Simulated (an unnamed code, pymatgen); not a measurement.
# Powder indexing, worked

A single-phase powder gives the lines below with neutrons of λ = 1.5402 Å. It contains Mo and Zn.

The pattern is calculated, not measured: kinematic powder neutron diffraction, constant wavelength, bound coherent scattering lengths of natural elements, Lorentz factor 1/(sin² θ cos θ), nuclear scattering alone (pymatgen; isotropic B of 1.23 Å² (Mo) and 1.39 Å² (Zn)). Listed are lines of intensity 0.1 or more between 5° and 80°.

```csv
2θ (°),I
19.072,0.2
27.450,0.5
33.351,0.2
38.700,21.4
39.717,27.1
43.720,100.0
52.805,0.2
56.079,0.3
56.658,19.6
70.045,25.6
74.028,0.1
74.862,33.8
76.780,0.1
```

Find the lattice, the cell and the symmetry.

A cell with hexagonal axes accounts for every line: 1/d² = 4(h² + hk + k²)/(3a²) + l²/c². Least squares over the listed lines gives 4/(3a²) = 0.046280 and 1/c² = 0.048645 Å⁻².

| 2θ (°) | 1/d² obs | hkl | 1/d² calc |
| --- | --- | --- | --- |
| 19.072 | 0.04628 | 100 | 0.04628 |
| 27.450 | 0.09492 | 101 | 0.09492 |
| 33.351 | 0.13884 | 110 | 0.13884 |
| 38.700 | 0.18512 | 200 | 0.18512 |
| 39.717 | 0.19458 | 002 | 0.19458 |
| 43.720 | 0.23377 | 201 | 0.23377 |
| 52.805 | 0.33342 | 112 | 0.33342 |
| 56.079 | 0.37261 | 211 | 0.37261 |
| 56.658 | 0.37970 | 202 | 0.37970 |
| 70.045 | 0.55536 | 220 | 0.55536 |
| 74.028 | 0.61110 | 302 | 0.61110 |
| 74.862 | 0.62292 | 203 | 0.62292 |
| 76.780 | 0.65029 | 311 | 0.65029 |

Cell: a = 5.3675 Å, c = 4.5340 Å; volume 113.1 Å³.

In the true structure no condition holds for general hkl: the lattice is primitive. Further conditions: hhl: l=2n (conditions on zones mark glide planes, those on rows screw axes). Absences alone leave P31c, P-31c, P6_3mc, P-62c and P6_3/mmc; intensities must choose among them.

The lines alone don't give the cell's content. In the model, 2 formula units of Zn3Mo fill the cell, 14.1 Å³ a site, density 8.58 g/cm³.

Structure used (Zn3Mo, P6_3/mmc (no. 194)):

| site | atom | x | y | z |
| --- | --- | --- | --- | --- |
| 2d | Mo | 2/3 | 1/3 | 1/4 |
| 6h | Zn | 0.3346 | 0.1673 | 3/4 |

The structure is made up (other elements in a known structure type) and was relaxed with DFT (r2SCAN) in that symmetry; it need not be stable.

Measured cost of the runs behind these results (Zn3Mo), all on 4 threads of Arm Neoverse V1, shared host:

| program | run | level | atoms | k-mesh | cutoff | wall time |
| --- | --- | --- | --- | --- | --- | --- |
| pymatgen | neutron powder pattern | – | – | – | – | 1.5 s |
| unnamed code | cell relaxation | r2SCAN | 8 | 6×6×6 | 500 eV | 37 s |

[Logs are printed without paths, hosts, clocks, repeated set-up lines and the standing remarks that a program may print on its own settings, such as how far it seeks lower states.]

[A formula made up here can match a known compound.]
